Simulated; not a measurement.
# Ga2S3 (alpha (ferroelectric) quintuple layer): band edges against the vacuum level, part 2 of 2

How far do hybrids and GW move each band edge of Ga2S3 (alpha (ferroelectric) quintuple layer) on an absolute scale?

Density functionals and G0W0, plane waves, PAW, Coulomb interaction cut off across the vacuum. Known limits of the many-body steps: not at the basis limit; coarse mesh for a sheet; no spin-orbit coupling.

So far. Step 5 (PBE0, 6×6×1 mesh): The gap stands +1.63 eV against PBE. Step 6 (G0W0@PBE, 101 bands, 6×6×1 mesh): The gap on the mesh goes from 1.65 eV to 3.04 eV, a correction of +1.40 eV. Between the two edge states, bare exchange in place of the xc potential would open the gap by 6.71 eV, and correlation takes back 5.32 eV.

**7. G0W0@PBE, 245 bands, 6×6×1 mesh**

Level of this step: G0W0 on PBE, plane waves, PAW; PAW set soft_1.

Another rung: the empty bands reach about as high as the screening cutoff, so the two stay in balance.

Input file input.yaml:

```yaml
crystal:
  lattice:
    - [3.6458057, 0.0, 0.0]
    - [-1.82290285, 3.1573603534, 0.0]
    - [0.0, 0.0, 35.1]
  atoms:
    - { symbol: S, position: [0.0, 0.0, 0.5847783428] }
    - { symbol: Ga, position: [0.3333333333, 0.6666666667, 0.5548184617] }
    - { symbol: S, position: [0.3333333333, 0.6666666667, 0.4916661319] }
    - { symbol: Ga, position: [0.6666666667, 0.3333333333, 0.4476090537] }
    - { symbol: S, position: [0.0, 0.0, 0.4152216572] }
  periodic: [true, true, false]
kpoints:
  mp_grid: { grid: [6, 6, 1] }
hamiltonian:
  xc: pbe
  pseudopotentials: { kind: paw, paw: { folder: soft_1 } }
scf:
  occupations: { method: fixed }
gw:
  n_empty_bands: 223
  ecut_chi: 39.0
  qp_bands: [v2, c2]
  qp_kpoints: band_edges
  screening: { model: contour_deformation }
```

On the command line:

```console
$ dft run input.yaml --threads 4 --pin off --max-ram 17510MiB --backend cpu --events-out ev --progress --plain --runs-dir out
```

Numbers of over 12 decimals in the logs are rounded to 6 here.

The program printed:

```text
[...]
Crystal: 5 atoms, lattice volume = 404.040 Å³
Basis set: ecut = 420 eV, 7797 PW (Γ)
Bands: 27, of which v1, the nominal top of the filled ones, is band 22 counted from 1 (21 counted from 0)
Symmetry: 6 space group operations
[...]
k-points: 7 of 36 (time reversal used)
[...]
1    24     -2.7255    -9.9722    -3.4453   -14.5237  0.7686    -1.5859    -1.6193  root
[...]
6    21     -7.9701   -18.1620     2.5603   -15.1752  0.7272    -8.4029    -8.3967  root
     6    22     -6.4650   -17.9201     2.5664   -14.9534  0.7345    -6.8694    -6.8652  root
     6    23     -3.5366    -8.9272    -3.1664   -13.0043  0.7757    -2.6083    -2.6259  root
     6    24     -2.8323   -10.2003    -3.5323   -14.9613  0.7648    -1.5579    -1.6036  root
[key lines of the parts left out:]
SCF converged after 11 iterations
Free energy (F): -10275.242010 eV
Fermi energy:    -6.120511 eV
```

It took 79 s on 4 threads of Arm Neoverse V2, shared host; peak memory 2.3 GiB.

This step gave:

- bands summed: 245
- plane waves in the screening matrix: 197
- G0W0 gap on the mesh: 2.977 eV
- k of the valence top: 0, 0.1667, 0
- k of the conduction bottom: 0, 0, 0
- starting gap on the mesh: 1.646 eV
- least direct G0W0 gap on the computed points: 3.207 eV

Against the run with 6×6×1 mesh, 79 empty bands, screening to 19.5 eV, PAW set soft_1 files, the gap moves by −0.07 eV.

**8. G0W0@PBE, 502 bands, 6×6×1 mesh**

Changes to input.yaml since step 7:

```diff
@@ -19,5 +19,6 @@
   occupations: { method: fixed }
+  convergence: { dr2_threshold: 1.0e-10 }
 gw:
-  n_empty_bands: 223
-  ecut_chi: 39.0
+  n_empty_bands: 480
+  ecut_chi: 65.0
   qp_bands: [v2, c2]
```

The program printed:

```text
[...]
Crystal: 5 atoms, lattice volume = 404.040 Å³
Basis set: ecut = 420 eV, 7797 PW (Γ)
Bands: 27, of which v1, the nominal top of the filled ones, is band 22 counted from 1 (21 counted from 0)
Symmetry: 6 space group operations
[...]
k-points: 7 of 36 (time reversal used)
[...]
1    24     -2.7255    -9.9722    -3.6864   -14.5237  0.7643    -1.8420    -1.8604  root
[...]
6    21     -7.9701   -18.1620     2.3729   -15.1752  0.7232    -8.5979    -8.5840  root
     6    22     -6.4649   -17.9200     2.3550   -14.9534  0.7289    -7.0867    -7.0765  root
     6    23     -3.5365    -8.9273    -3.3718   -13.0043  0.7727    -2.8217    -2.8313  root
     6    24     -2.8323   -10.2003    -3.7727   -14.9613  0.7602    -1.8177    -1.8439  root
[key lines of the parts left out:]
SCF converged after 14 iterations
Free energy (F): -10275.242010 eV
Fermi energy:    -6.120447 eV
```

Wall time 5.7 min (4 threads); peak memory 5.1 GiB; 22 min of CPU time.

Numbers from this step:

- bands summed: 502
- plane waves in the screening matrix: 521
- G0W0 gap on the mesh: 3.015 eV
- k of the valence top: 0, 0.1667, 0
- k of the conduction bottom: 0, 0, 0
- starting gap on the mesh: 1.646 eV
- least direct G0W0 gap on the computed points: 3.237 eV

Against the run with 6×6×1 mesh, 223 empty bands, screening to 39 eV, PAW set soft_1 files, the gap moves by +0.04 eV.

**9. G0W0@PBE, 905 bands, 6×6×1 mesh**

Changes to input.yaml since step 8:

```diff
@@ -19,6 +19,5 @@
   occupations: { method: fixed }
-  convergence: { dr2_threshold: 1.0e-10 }
 gw:
-  n_empty_bands: 480
-  ecut_chi: 65.0
+  n_empty_bands: 883
+  ecut_chi: 97.5
   qp_bands: [v2, c2]
```

The program printed:

```text
[...]
Crystal: 5 atoms, lattice volume = 404.040 Å³
Basis set: ecut = 420 eV, 7797 PW (Γ)
Bands: 27, of which v1, the nominal top of the filled ones, is band 22 counted from 1 (21 counted from 0)
Symmetry: 6 space group operations
[...]
k-points: 7 of 36 (time reversal used)
[...]
1    24     -2.7255    -9.9722    -3.8604   -14.5237  0.7625    -2.0232    -2.0344  root
[...]
6    21     -7.9701   -18.1620     2.2224   -15.1752  0.7206    -8.7574    -8.7346  root
     6    22     -6.4650   -17.9201     2.1869   -14.9534  0.7256    -7.2620    -7.2447  root
     6    23     -3.5366    -8.9272    -3.5117   -13.0043  0.7714    -2.9653    -2.9712  root
     6    24     -2.8323   -10.2003    -3.9496   -14.9613  0.7582    -2.0042    -2.0208  root
[key lines of the parts left out:]
SCF converged after 11 iterations
Free energy (F): -10275.242010 eV
Fermi energy:    -6.120511 eV
```

It took 21 min on 4 threads; peak memory 12 GiB.

This step gave:

| Item | Value |
| --- | --- |
| bands summed | 905 |
| plane waves in the screening matrix | 819 |
| G0W0 gap on the mesh | 3.030 eV |
| k of the valence top | 0, 0.1667, 0 |
| k of the conduction bottom | 0, 0, 0 |
| starting gap on the mesh | 1.646 eV |
| least direct G0W0 gap on the computed points | 3.242 eV |

Against the run with 6×6×1 mesh, 480 empty bands, screening to 65 eV, PAW set soft_1 files, the gap moves by +0.014 eV.

**10. Edges on one scale**

Energies in eV below the vacuum level of the top face. Times are wall times on 4 threads of Arm Neoverse V2, shared host, good to a factor of about two.

| level | mesh | ionisation potential | electron affinity | difference | time |
| --- | --- | --- | --- | --- | --- |
| PBE | 6×6×1 | 5.43 | 3.78 | 1.65 | 7 s |
| r2SCAN | 9×9×1 | 5.65 | 3.54 | 2.11 | 12 s |
| HSE06 | 6×6×1 | 5.96 | 3.36 | 2.60 | 1.8 min |
| PBE0 | 6×6×1 | 6.31 | 3.03 | 3.28 | 1.7 min |
| G0W0@PBE, 101 bands | 6×6×1 | 5.52 | 2.48 | 3.04 | 27 s |
| G0W0@PBE, 245 bands | 6×6×1 | 5.73 | 2.75 | 2.98 | 79 s |
| G0W0@PBE, 502 bands | 6×6×1 | 5.96 | 2.95 | 3.02 | 5.7 min |
| G0W0@PBE, 905 bands | 6×6×1 | 6.15 | 3.12 | 3.03 | 21 min |

**11. What came out**

| Property | Result |
| --- | --- |
| PBE | IP 5.43 eV, EA 3.78 eV |
| r2SCAN | IP 5.65 eV, EA 3.54 eV |
| HSE06 | IP 5.96 eV, EA 3.36 eV |
| PBE0 | IP 6.31 eV, EA 3.03 eV |
| G0W0@PBE, 905 bands (short of the band limit) | IP 6.15 eV, EA 3.12 eV |
| estimated G0W0 limit | IP 6.38 eV, EA 3.33 eV |
| known limits | not at the basis limit; coarse mesh for a sheet; no spin-orbit coupling |

In words: From 101 to 905 bands the ionisation potential grows by +0.63 eV while the gap changes by −0.01 eV. A line in one over the bands estimates limits of 6.38 eV and 3.33 eV; the pair below gives 6.19 eV for the first, so the estimate is still climbing and is likely low. Against PBE, G0W0 at that limit moves the valence edge by −0.96 eV and the conduction edge by +0.45 eV. The sheet has a dipole: the vacuum levels of its two faces differ (by 1.39 eV in one of the runs), so the bottom face's values shift. Absolute G0W0 levels, the valence edge above all, usually converge more slowly with bands than the gap, and all values hold for this one mesh. The mesh in the plane is coarse for a sheet; gap and any exciton binding can still move on denser ones. The many-body steps are scalar-relativistic: spin-orbit coupling is not in them.

[Paths, hosts, dates, memory and timing lines, banners, echoed tables and standing remarks are left out of the program output.]

[Logs are printed without paths, hosts, clocks, repeated set-up lines and the standing remarks that a program may print on its own settings, such as how far it seeks lower states.]

[Runs of the session that timed out or met a known fault of the program may be left out.]

[Cells called generated may have been cut or substituted from an entry of the Crystallography Open Database or the Materials Project.]

[Hosts, paths, dates, database ids (printed as entryN), source tags and the programs' standing remarks are cut or masked in the printed files.]
